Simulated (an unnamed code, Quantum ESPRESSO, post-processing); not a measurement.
# Ballistic transmission: vacuum gap of 4.0 Å between two K(100) faces, part 3 of 3

Aim: the zero-bias transmission with pwcond for this junction: vacuum gap of 4.0 Å between two K(100) faces.

Quantum ESPRESSO 7.5; plane-wave DFT, PBE, GBRV ultrasoft pseudopotentials; cross-check by the unnamed code with PAW datasets.

So far. Step 2 (SCF with pw.x): The run needed 21 iterations to bring the estimated error under 1e-07 Ry; the largest force on any atom, held or free, is 0.14 eV/Å. Step 3 (Transmission with pwcond.x): At no point does T exceed the number of channels.

### 4. The open system, with epsproj = 0.001

Level of this step: transmission by pwcond, lead and junction from one cell; plane-wave DFT, PBE, GBRV ultrasoft pseudopotentials (Quantum ESPRESSO).

How much does a setting matter? One run is repeated with a change.

Contents of cond.w.in:

```
&inputcond
  outdir = './out'
  prefixt = 'scf'
  tran_file = 'cond.w.dat'
  bdl = 1.0000000000
  bds = 6.2575757576
  ikind = 1
  ewind = 4.0
  epsproj = 0.001
  nz1 = 7
  energy0 = 0.4
  denergy = -0.4
/
21
  0.00000000 0.00000000 0.01000000
  0.00000000 0.10000000 0.04000000
  0.00000000 0.20000000 0.04000000
  0.00000000 0.30000000 0.04000000
  0.00000000 0.40000000 0.04000000
  0.00000000 0.50000000 0.02000000
  0.10000000 0.10000000 0.04000000
  0.10000000 0.20000000 0.08000000
  0.10000000 0.30000000 0.08000000
  0.10000000 0.40000000 0.08000000
  0.10000000 0.50000000 0.04000000
  0.20000000 0.20000000 0.04000000
  0.20000000 0.30000000 0.08000000
  0.20000000 0.40000000 0.08000000
  0.20000000 0.50000000 0.04000000
  0.30000000 0.30000000 0.04000000
  0.30000000 0.40000000 0.08000000
  0.30000000 0.50000000 0.04000000
  0.40000000 0.40000000 0.04000000
  0.40000000 0.50000000 0.04000000
  0.50000000 0.50000000 0.01000000
3
```

Started as:

```console
OMP_NUM_THREADS=1 mpirun -n 2 pwcond.x -in cond.w.in > cond.w.out
```

Numbers of over 12 decimals in the logs are rounded to 6 here.

Log:

```text
[banner, memory and clock lines left out]
Program PWCOND v.7.5 starts
[citation notice left out]

[...]
./out/scf.save/

     IMPORTANT: XC functional enforced from input :
     Exchange-correlation= PBE
                           (   1   4   3   4   0   0   0)
     Any further DFT definition will be discarded
     Please, verify this is what you really want

     Reading collected, re-writing distributed wavefunctions

===== INPUT FILE containing all the regions =====

     GEOMETRY:

     lattice parameter (alat)  =       9.9778  a.u.
     the volume                =    6215.9067 (a.u.)^3
     the cross section         =      99.5556 (a.u.)^2
     l of the unit cell        =       6.2576 (alat)
     number of atoms/cell      =           12
     number of atomic types    =            1

     crystal axes: (cart. coord. in units of alat)
               a(1) = (  1.0000  0.0000  0.0000 )
               a(2) = (  0.0000  1.0000  0.0000 )
               a(3) = (  0.0000  0.0000  6.2576 )

   Cartesian axes

     site n.     atom                  positions (alat units)
          1        K      tau(  1)=(  0.0000  0.0000  6.2576  )
          2        K      tau(  2)=(  0.5000  0.5000  0.5000  )
          3        K      tau(  3)=(  0.0000  0.0000  1.0000  )
          4        K      tau(  4)=(  0.5000  0.5000  1.5000  )
          5        K      tau(  5)=(  0.0000  0.0000  2.0000  )
          6        K      tau(  6)=(  0.5000  0.5000  2.5000  )
          7        K      tau(  7)=(  0.0000  0.0000  3.2576  )
          8        K      tau(  8)=(  0.5000  0.5000  3.7576  )
          9        K      tau(  9)=(  0.0000  0.0000  4.2576  )
         10        K      tau( 10)=(  0.5000  0.5000  4.7576  )
         11        K      tau( 11)=(  0.0000  0.0000  5.2576  )
         12        K      tau( 12)=(  0.5000  0.5000  5.7576  )

     nr1s                      =           45
     nr2s                      =           45
     nr3s                      =          256
     nr1sx                     =           45
     nr2sx                     =           45
     nr3sx                     =          256
     nr1                       =           45
     nr2                       =           45
     nr3                       =          288
     nr1x                      =           45
     nr2x                      =           45
     nr3x                      =          288

 _______________________________
  Radii of nonlocal spheres:

     type       ibeta     ang. mom.          radius (alat units)
       K          1         0                    0.2029
       K          2         0                    0.2029
       K          3         1                    0.2029
       K          4         1                    0.2029
       K          5         2                    0.2029
       K          6         2                    0.2029
----- General information -----

--- T calc. with identical leads (ikind=1) ---

     nrx                       =           45
     nry                       =           45
     nz1                       =            7

     energy0               =         4.0E-01
     denergy               =        -4.0E-01
     nenergy               =          3
     ecut2d                =         4.0E+01
     ewind                 =         4.0E+00
     epsproj               =         1.0E-03

     number of k_|| points=   21
                       cryst. coord.
        k(    1) = (   0.0000000   0.0000000), wk =   0.0100000
        k(    2) = (   0.0000000   0.1000000), wk =   0.0400000
[...]
k(   21) = (   0.5000000   0.5000000), wk =   0.0100000
----- Information about left/right lead -----

     nocros                   =           18
     noins                    =           18
     norb                     =           54
     norbf                    =          198
     nrz                      =           41

      iorb      type   ibeta   ang. mom.   m       position (alat)
        1        1       1        0        1   taunew(   1)=(  0.0000  0.0000  0.0000)
        2        1       2        0        1   taunew(   2)=(  0.0000  0.0000  0.0000)
[...]
54        1       6        2        5   taunew(  54)=(  0.0000  0.0000  1.0000)
    k slab    z(k)  z(k+1)     crossing(iorb=1,norb)
    1   0.0000 0.0244 0.0244   111111111111111111000000000000000000000000000000000000
    2   0.0244 0.0488 0.0244   111111111111111111000000000000000000000000000000000000
[...]
41   0.9756 1.0000 0.0244   000000000000000000000000000000000000111111111111111111
----- Information about scattering region -----

     noins                    =          162
     norb                     =          198
     norbf                    =          198
     nrz                      =          215

      iorb      type   ibeta   ang. mom.   m       position (alat)
        1        1       1        0        1   taunew(   1)=(  0.0000  0.0000  0.0000)
        2        1       2        0        1   taunew(   2)=(  0.0000  0.0000  0.0000)
[...]
198        1       6        2        5   taunew( 198)=(  0.0000  0.0000  5.2576)
 ngper, shell number =          317          44
 ngper, n2d =          317          84
---  E-Ef =    0.4000000  k =    0.0000000   0.0000000
---  ie =          1  ik =          1
 Nchannels of the left tip =            1
 Right moving states:
   k1(2pi/a)   k2(2pi/a)   E-Ef (eV)
  -0.3036922   0.0000013   0.4000000
 Left moving states:
   k1(2pi/a)   k2(2pi/a)   E-Ef (eV)
   0.3036922   0.0000013   0.4000000

 to transmit
 Band j to band i transmissions and reflections:
    j         i     |T_ij|^2    |R_ij|^2

    1 -->     1     0.99859     0.00141
   Total T_j, R_j =    0.99859  0.00141

E-Ef(ev), T(x2 spins) =    0.4000000   1.9971808
---  E-Ef =    0.0000000  k =    0.0000000   0.0000000
---  ie =          2  ik =          1
 Nchannels of the left tip =            1
 Right moving states:
   k1(2pi/a)   k2(2pi/a)   E-Ef (eV)
  -0.3682587   0.0000006   0.0000000
 Left moving states:
   k1(2pi/a)   k2(2pi/a)   E-Ef (eV)
   0.3682587   0.0000006   0.0000000

 to transmit
 Band j to band i transmissions and reflections:
    j         i     |T_ij|^2    |R_ij|^2

    1 -->     1     0.99332     0.00668
   Total T_j, R_j =    0.99332  0.00668

E-Ef(ev), T(x2 spins) =    0.0000000   1.9866445
---  E-Ef =   -0.4000000  k =    0.0000000   0.0000000
---  ie =          3  ik =          1
 Nchannels of the left tip =            1
 Right moving states:
   k1(2pi/a)   k2(2pi/a)   E-Ef (eV)
  -0.4345867   0.0000001  -0.4000000
 Left moving states:
   k1(2pi/a)   k2(2pi/a)   E-Ef (eV)
   0.4345867   0.0000001  -0.4000000

 to transmit
 Band j to band i transmissions and reflections:
    j         i     |T_ij|^2    |R_ij|^2

    1 -->     1     0.97105     0.02895
   Total T_j, R_j =    0.97105  0.02895

E-Ef(ev), T(x2 spins) =   -0.4000000   1.9420941
 ngper, shell number =          316         157
 ngper, n2d =          316          84
[... further energies and points left out ...]
---  E-Ef =    0.4000000  k =    0.5000000   0.5000000
---  ie =          1  ik =         21
 Nchannels of the left tip =            2
 Right moving states:
   k1(2pi/a)   k2(2pi/a)   E-Ef (eV)
   0.0666154   0.0000000   0.4000000
   0.0686285  -0.0000071   0.4000000
 Left moving states:
   k1(2pi/a)   k2(2pi/a)   E-Ef (eV)
  -0.0666154   0.0000000   0.4000000
  -0.0686285  -0.0000071   0.4000000

 to transmit
 Band j to band i transmissions and reflections:
    j         i     |T_ij|^2    |R_ij|^2

    1 -->     1     0.07839     0.92161
    1 -->     2     0.00000     0.00000
   Total T_j, R_j =    0.07839  0.92161

    2 -->     1     0.00000     0.00000
    2 -->     2     0.06605     0.93395
   Total T_j, R_j =    0.06605  0.93395

E-Ef(ev), T(x2 spins) =    0.4000000   0.2888926
---  E-Ef =    0.0000000  k =    0.5000000   0.5000000
---  ie =          2  ik =         21
 Nchannels of the left tip =            0
 Right moving states:
   k1(2pi/a)   k2(2pi/a)   E-Ef (eV)
 Left moving states:
   k1(2pi/a)   k2(2pi/a)   E-Ef (eV)

 to transmit
          E-Ef(ev), T =    0.0000000   0.0000000
---  E-Ef =   -0.4000000  k =    0.5000000   0.5000000
---  ie =          3  ik =         21
 Nchannels of the left tip =            0
 Right moving states:
   k1(2pi/a)   k2(2pi/a)   E-Ef (eV)
 Left moving states:
   k1(2pi/a)   k2(2pi/a)   E-Ef (eV)

 to transmit
          E-Ef(ev), T =   -0.4000000   0.0000000
   T_tot     0.40000      0.23297E+01
   T_tot     0.00000      0.19221E+01
   T_tot    -0.40000      0.14684E+01

[...]
```

The changed values were drawn from a wide range, not chosen for quality; the comparison shows what they did here together.

Beside the run it was changed from:

| quantity | this run | unchanged run | difference |
| --- | --- | --- | --- |
| transmission at the Fermi level, one spin | 0.9611 | 0.9617 | -6.6e-4 |
| lead channels at the Fermi level, one spin | 1.210 | 1.210 | 0 |

Over all energies T moves by up to 0.0014, at -0.4 eV.

The physical values in this table move by up to 0.069 %.

### 5. Cross-check with the unnamed code

A second code with its own PAW datasets, on the same atoms.

Level of this step: plane-wave DFT, PBE, unnamed-code PAW (unnamed code).

Contents of input.yaml:

```yaml
crystal:
  lattice:
    - [5.28, 0.0, 0.0]
    - [0.0, 5.28, 0.0]
    - [0.0, 0.0, 33.04]
  atoms:
    - { symbol: K, position: [0.0, 0.0, 0.0] }
    - { symbol: K, position: [0.5, 0.5, 0.0799031477] }
    - { symbol: K, position: [0.0, 0.0, 0.1598062954] }
    - { symbol: K, position: [0.5, 0.5, 0.2397094431] }
    - { symbol: K, position: [0.0, 0.0, 0.3196125908] }
    - { symbol: K, position: [0.5, 0.5, 0.3995157385] }
    - { symbol: K, position: [0.0, 0.0, 0.5205811138] }
    - { symbol: K, position: [0.5, 0.5, 0.6004842615] }
    - { symbol: K, position: [0.0, 0.0, 0.6803874092] }
    - { symbol: K, position: [0.5, 0.5, 0.7602905569] }
    - { symbol: K, position: [0.0, 0.0, 0.8401937046] }
    - { symbol: K, position: [0.5, 0.5, 0.9200968523] }
kpoints:
  mp_grid: { grid: [5, 5, 1] }
hamiltonian:
  xc: pbe
scf:
  occupations: { method: fermi_dirac, width: 0.1 }
  convergence: { dr2_threshold: 1.0e-08 }
output:
  transmission: { leads: [[0, 2]], e_range: [-0.4, 0.4], de: 0.4, kmesh: [10, 10] }
  write_potential: true
  write_density: true
  volumetric_format: npy
```

Started as:

```console
dft run input.yaml --threads 2 --pin off --max-ram 4096MiB --backend cpu --events-out ev --progress --plain --runs-dir out
```

Log:

```text
Engine: dft, aarch64-unknown-linux-gnu
Pseudopotentials: kind: paw
Pseudopotential: K, paw, valence charge 9, recommended cutoff 420 eV (normal), K.paw
Functional definition: PBE
  parameter kappa = 0.804
  parameter beta = 0.066725
  exchange = pbe_x(kappa = kappa, mu = beta*pi^2/3)
  correlation = pbe_c(beta = beta)
Crystal: 12 atoms, lattice volume = 921.102 Å³
Basis set: ecut = 420 eV, 17999 PW (Γ)
Bands: 66, of which v1, the nominal top of the filled ones, is band 54 counted from 1 (53 counted from 0)
Symmetry: 16 space group operations
Space group: P4/nmm (ITA 129), of the structure as read, at distance tolerance 9.7e-5 Å
k-points: 6 of 25
Non-local potential: K, projectors of the file, l = 0: 3, l = 1: 2, l = 2: 2
PAW form: soft (Blöchl's): semilocal exchange-correlation on the pseudo side does not see the compensation charge
PAW one-centre angular grid: K, 110 points (default); XC on 64 Gauss nodes
Initial density: superposition of atomic densities (neutral atoms: chi_scale 0, normalization atom), corrected by the library's trained network
Initial wavefunctions: pseudopotential atomic-orbital guess
Functional: x = pbe(κ = 0.804, μ = 0.219515), c = pbe(β = 0.066725)
SCF iter   1: F=—  HF=-18453.445015 eV  |F-HF|=—  |Δ(HF+E_count)|=         —  Δρ=9.00e-4  dr2=1.18e0  ethr=1.77e-3  ⟨swp⟩=13.0  Hψ=1985  notcnv=0
preconditioner: auto → Kerker (q_TF=auto, 1.909 Å⁻¹)  [metal: Δε(μ)=0.063 eV  Ē_g=1.829 eV  σ=0.100 eV  W_gap=0.16  n_scr=116 (ndim 8)  ℏωp=4.2 eV  f_vac=0.000  D(μ)=9.41/eV (n_scr^D=42)]
SCF iter   2: F=—  HF=-18453.438172 eV  |F-HF|=—  |Δ(HF+E_count)|=   6.84e-3  Δρ=6.54e-4  dr2=7.15e-1  ethr=1.09e-3  ⟨swp⟩=1.0  Hψ=456  notcnv=0
SCF iter   3: F=—  HF=-18453.424068 eV  |F-HF|=—  |Δ(HF+E_count)|=   1.41e-2  Δρ=1.38e-4  dr2=4.05e-3  ethr=6.62e-4  ⟨swp⟩=1.0  Hψ=396  notcnv=0
SCF iter   4: F=—  HF=-18453.424049 eV  |F-HF|=—  |Δ(HF+E_count)|=   1.90e-5  Δρ=6.53e-5  dr2=5.07e-4  ethr=3.75e-6  ⟨swp⟩=2.0  Hψ=424  notcnv=0
SCF iter   5: F=—  HF=-18453.424013 eV  |F-HF|=—  |Δ(HF+E_count)|=   3.63e-5  Δρ=2.08e-5  dr2=1.95e-5  ethr=4.70e-7  ⟨swp⟩=2.2  Hψ=451  notcnv=0
SCF iter   6: F=—  HF=-18453.424012 eV  |F-HF|=—  |Δ(HF+E_count)|=   7.18e-7  Δρ=9.03e-6  dr2=5.84e-6  ethr=1.81e-8  ⟨swp⟩=2.3  Hψ=473  notcnv=0
SCF iter   7: F=—  HF=-18453.423929 eV  |F-HF|=—  |Δ(HF+E_count)|=   8.32e-5  Δρ=4.23e-6  dr2=1.24e-6  ethr=5.41e-9  ⟨swp⟩=1.5  Hψ=493  notcnv=0
SCF iter   8: F=—  HF=-18453.423929 eV  |F-HF|=—  |Δ(HF+E_count)|=   7.20e-8  Δρ=1.16e-6  dr2=1.44e-7  ethr=1.15e-9  ⟨swp⟩=2.0  Hψ=416  notcnv=0
SCF iter   9: F=—  HF=-18453.423929 eV  |F-HF|=—  |Δ(HF+E_count)|=   5.40e-9  Δρ=3.68e-7  dr2=4.12e-8  ethr=1.33e-10  ⟨swp⟩=2.7  Hψ=463  notcnv=0
SCF iter  10: F=-18453.423929 eV  HF=-18453.423929 eV  |F-HF|=2.07e-9  |Δ(HF+E_count)|=   9.12e-9  Δρ=1.67e-7  dr2=2.84e-9  ethr=9.26e-12  ⟨swp⟩=11.8  Hψ=1405  notcnv=0
SCF 1 converged in 10 iterations: F = -18453.423929 eV  dr2 = 2.84e-9
  greatest PAW one-centre occupation: 0.988 electrons in one spin orbital (limit 2), on the K atom at site 9 (counted from 0), in its partial waves of l = 0
transmission: 91 of 882 steps passed
transmission: 177 of 882 steps passed
[...]
transmission: 882 of 882 steps passed
SCF converged after 10 iterations
Free energy (F): -18453.423929 eV
Harris-Foulkes:  -18453.423929 eV  (|F-HF|=2.07e-9)
Internal energy: -18453.102244 eV  (E = F + TS)
E sigma→0 (E₀):  -18453.263087 eV
Entropy (-TS):   -0.321684 eV (-26.807 meV/atom)
Fermi energy:    1.632496 eV
--- Per-component energies (eV) ---
  E_band       = -1734.722517
  E_kinetic    = 3026.005889
  E_local      = -9487.203926  (includes V_loc(G=0)·N_el)
  E_nonlocal   = 155.015814
  E_hartree    = 3437.046723
  E_xc         = -1604.731418
  E_vxc        = -1955.992360  (∫ρ·V_xc dr)
  E_paw        = -9382.088897  (= ΣΔE_a)
  E_vpaw       = -346.642043  (= ΣTr[D̂ρ^β])
  E_aug_tail   = -0.000040  (compensation charges beyond the density's cutoff)
  E_ewald      = -4597.146389
  E_smearing   = -0.321684  (= −TS)
  E_closure    = 0.000000  (closes the sum)
  Σ components = -18453.423929   (vs F -18453.423929, Δ=0.00e0)
--- Band table (eV; the first three rows and the last of 6) ---
  k-point 0: bands = [... 50 lower, -0.3037, 0.0652, 0.1821, 0.8152, 0.8930, 1.7658, 1.7871, 2.7193, ... 8 higher]
  k-point 1: bands = [... 50 lower, -0.0624, 0.2990, 0.4124, 1.0337, 1.1069, 1.9678, 1.9816, 2.7018, ... 8 higher]
  k-point 2: bands = [... 50 lower, 0.6333, 0.9698, 1.0751, 1.5024, 1.6095, 1.6499, 1.6958, 1.7119, ... 8 higher]
  k-point 5: bands = [... 50 lower, 1.4954, 1.8092, 1.9120, 2.1967, 2.3262, 2.3551, 2.4089, 2.4193, ... 8 higher]
--- Transmission ---
  basis      : 241 plane waves across, 42 finite elements along
  points     : 21, standing for a mesh of 10 x 10
  energies   : 3 from -0.400000 to 0.400000 eV about the Fermi level, 0.400000 eV apart; the leads are filled to 0.000000 eV, and channels, transmission and decay are at 0.000000 eV
  crystal 0  : K2, at the sites [0, 2], period 5.2800 Å, over 31.68 Å; its Hamiltonian steps by up to 4.9 meV
    offset         : up to 0.0000 Å between an atom of the period and one for which it stands
    channels       : 1.210000e0 a spin
    conductance    : none, the energies end too early or step too widely for 300 K: set another output.transmission.e_range or a lower de, or, where they end at an eighth of basis.ecutwfc, a higher one
    slowest decay  : 0.1489 /Å at (0.5000, 0.4000)
  junction   : crystal 0 to crystal 0, -0.62 to 27.14 Å
    transmission   : 9.353933e-1 a spin
    conductance    : none, the energies end too early or step too widely for 300 K: set another output.transmission.e_range or a lower de, or, where they end at an eighth of basis.ecutwfc, a higher one
```

The job ended after 6.2 min (2 threads; peak memory 1 GiB).

This step gave:

- free energy: -18453.4239 eV
- energy at zero smearing: -18453.2631 eV
- smearing term TS: 0.3217 eV
- Fermi energy: 1.632 eV
- symmetry operations: 16
- transmission at the Fermi level, one spin: 0.9354
- lead channels at the Fermi level, one spin: 1.21
- step of the lead's Hamiltonian over a period: 4.9 meV

Per spin; mean over the k mesh across the current. Table of transmission, zone mean by energy, zero at the Fermi level:

| energy (eV) | transmission, zone mean |
| --- | --- |
| -0.400 | 0.709 |
| 0.000 | 0.935 |
| 0.400 | 1.17 |

Per spin; mean over the k mesh across the current. The open channels, zone mean by energy, zero at the Fermi level:

| energy (eV) | open channels, zone mean |
| --- | --- |
| -0.400 | 0.97 |
| 0.000 | 1.21 |
| 0.400 | 1.45 |

The unnamed code finds T = 0.935 against pwcond's 0.962.

### 6. All levels side by side

All levels:

| step | T at the Fermi level (per spin) | conductance (G0) | r.m.s. T(E) from the first | CPU time of the step (s) | peak memory (GiB) |
| --- | --- | --- | --- | --- | --- |
| unnamed code | 0.9354 | - | 0 | 693.3 | 1.013 |
| pwcond | 0.9617 | 0.9617 | 0.02174 | - | - |
| pwcond, changed setting | 0.9611 | 0.9611 | 0.02103 | - | - |

Per spin; mean over the k mesh across the current. Transmission, zone mean against energy, zero at the Fermi level:

| energy (eV) | unnamed code | pwcond | pwcond, changed setting |
| --- | --- | --- | --- |
| -0.400 | 0.709 | 0.736 | 0.734 |
| 0.000 | 0.935 | 0.962 | 0.961 |
| 0.400 | 1.17 | 1.17 | 1.16 |

### 7. A check by hand

The Landauer sum over the mesh, Σ w T = 0.0800 × 1.23 + 0.0800 × 0.988 + 0.0800 × 0.972 + … = 0.9617.

G = 0.962 × 77.48 µS = 74.5 µS a cell. Times the area of 27.878 Å², the resistance-area product is A/G = 3.74 fΩ m², the leads' contact resistance included.

Free electrons at 1 an atom (2 atoms in 147.2 Å³) have k_F = 0.738 1/Å and offer A k_F²/4π = 1.21 channels per spin; the lead has 1.21 on this mesh.

### 8. What came out

```json
{
 "conductance from T at the Fermi level, a cell (G₀ = 2e²/h)": "0.962 G₀",
 "conductance per area": "267 S/μm²",
 "lead channels per spin": "1.21",
 "the same conductance by the unnamed code": "0.935 G₀"
}
```

What this shows: The junction conducts 0.962 G₀ a cell at the Fermi level (PBE, GBRV ultrasoft). At the Fermi level the junction passes 79 % of what the leads offer. At the Fermi level pwcond and the unnamed code differ by 2.8 %, a close match. The mean rests on 21 distinct points, the heaviest weighing 0.08, and the mesh was not tested, so even the second digit is unsure. Over -0.4 to 0.4 eV, T lies between 0.74 and 1.2 per spin. The geometry is as built, not relaxed, and the leads are short. Semilocal functionals lack the image potential in a vacuum gap.

[Logs are printed without paths, hosts, clocks, repeated set-up lines and the standing remarks that a program may print on its own settings, such as how far it seeks lower states.]

[Hosts, paths, dates, database ids (printed as entryN), source tags and the programs' standing remarks are cut or masked in the printed files.]

[Maps of the electrostatic potential energy from the unnamed code leave out the sawtooth potential of an applied field or a dipole correction, so their vacuum need not be flat; planar profiles and work functions include it.]
